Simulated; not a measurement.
# 1T-TaS2 under Zr2COS MXene, AA: dipole of the cell against applied field, fitted and tested on a withheld row

System: 1T-TaS2 under Zr2COS MXene, AA, 3 S, 1 Ta, 2 Zr, 1 C and 1 O in the cell. Cell as run: a = 3.352, b = 3.352, c = 29.510 Å, angles 90.0, 90.0, 120.0°, 8 atoms. From the study “Stack of 1T-TaS2 under Zr2COS MXene, unshifted in a perpendicular field”.

Method: plane-wave DFT, PBE-D3(BJ), built-in PAW; response to a field along the normal, atoms held. The program's warnings: vacuum below Fermi and xc potential rough in thin density. There is no gap over 0.03 eV, with or without the field. The first relaxation ran with spin and lost its moment, and the later runs have none; other magnetic states were not tried. Spin-orbit coupling is left out, which matters for the bands of elements this heavy.

The table, with one value held back:

| applied field (V/Å) | dipole of the cell (e·Å) |
| --- | --- |
| -0.05 | -0.0127 |
| 0 | 0.0221 |
| 0.05 | 0.0569 |
| 0.1 | ? |
| 0.2 | 0.1613 |
| 0.3 | 0.2310 |

**Question.** Fit the rows given and predict the dipole of the cell at applied field = 0.1 V/Å.

**Law.** In a weak field the induced dipole is proportional to the field, so the points should lie on a straight line whose intercept is the permanent dipole. In symbols, p = c0 + c1 F, with dipole of the cell in e·Å.

**Fit.** Least squares on 5 rows: the means are 0.1 for F and 0.09172 for the value; the sums about the means are Sxx = 0.085 and Sxy = 0.05918. So c1 = Sxy/Sxx = 0.696235 and c0 = 0.09172 − c1 × 0.1 = 0.022096.

| applied field (V/Å) | computed | fit | computed − fit |
| --- | --- | --- | --- |
| -0.05 | -0.0127 | -0.01272 | 0.00002 |
| 0 | 0.0221 | 0.02210 | 0.00000 |
| 0.05 | 0.0569 | 0.05691 | -0.00001 |
| 0.2 | 0.1613 | 0.16134 | -0.00004 |
| 0.3 | 0.2310 | 0.23097 | 0.00003 |

The slope, 0.696 e Å²/V, is the response of the cell; times 14.40 eV Å it is a polarisability volume α of 10 Å³. Over the cell's area of 9.733 Å², 4πα/A = 12.9 Å, which in a slab model is d (1 − 1/ε).

**Prediction.** At applied field = 0.1 V/Å the law predicts 0.09172 e·Å. The computed value is 0.0917 e·Å, within one unit of its last digit of the prediction. The row lies between fitted rows, so this is an interpolation. The miss is of the size of the rounding of the printed values.

Wall times in the study that this comes from, which may hold more runs than are used here (PBE-D3(BJ), Zr2TaCS3O, 8 atoms, k-mesh 18×18×1, cutoff 420 eV), all on 4 threads of Intel Xeon 6975P-C (Granite Rapids), shared host:

| run | runs | wall time |
| --- | --- | --- |
| SCF, bands and DOS | 2 | 23 to 26 s each |
| SCF and bands | 4 | 13 s each |

[Hosts, paths, dates, database ids (printed as entryN), source tags and the programs' standing remarks are cut or masked in the printed files.]

[Maps of the electrostatic potential energy from the program leave out the sawtooth potential of an applied field or a dipole correction, so their vacuum need not be flat; planar profiles and work functions include it.]
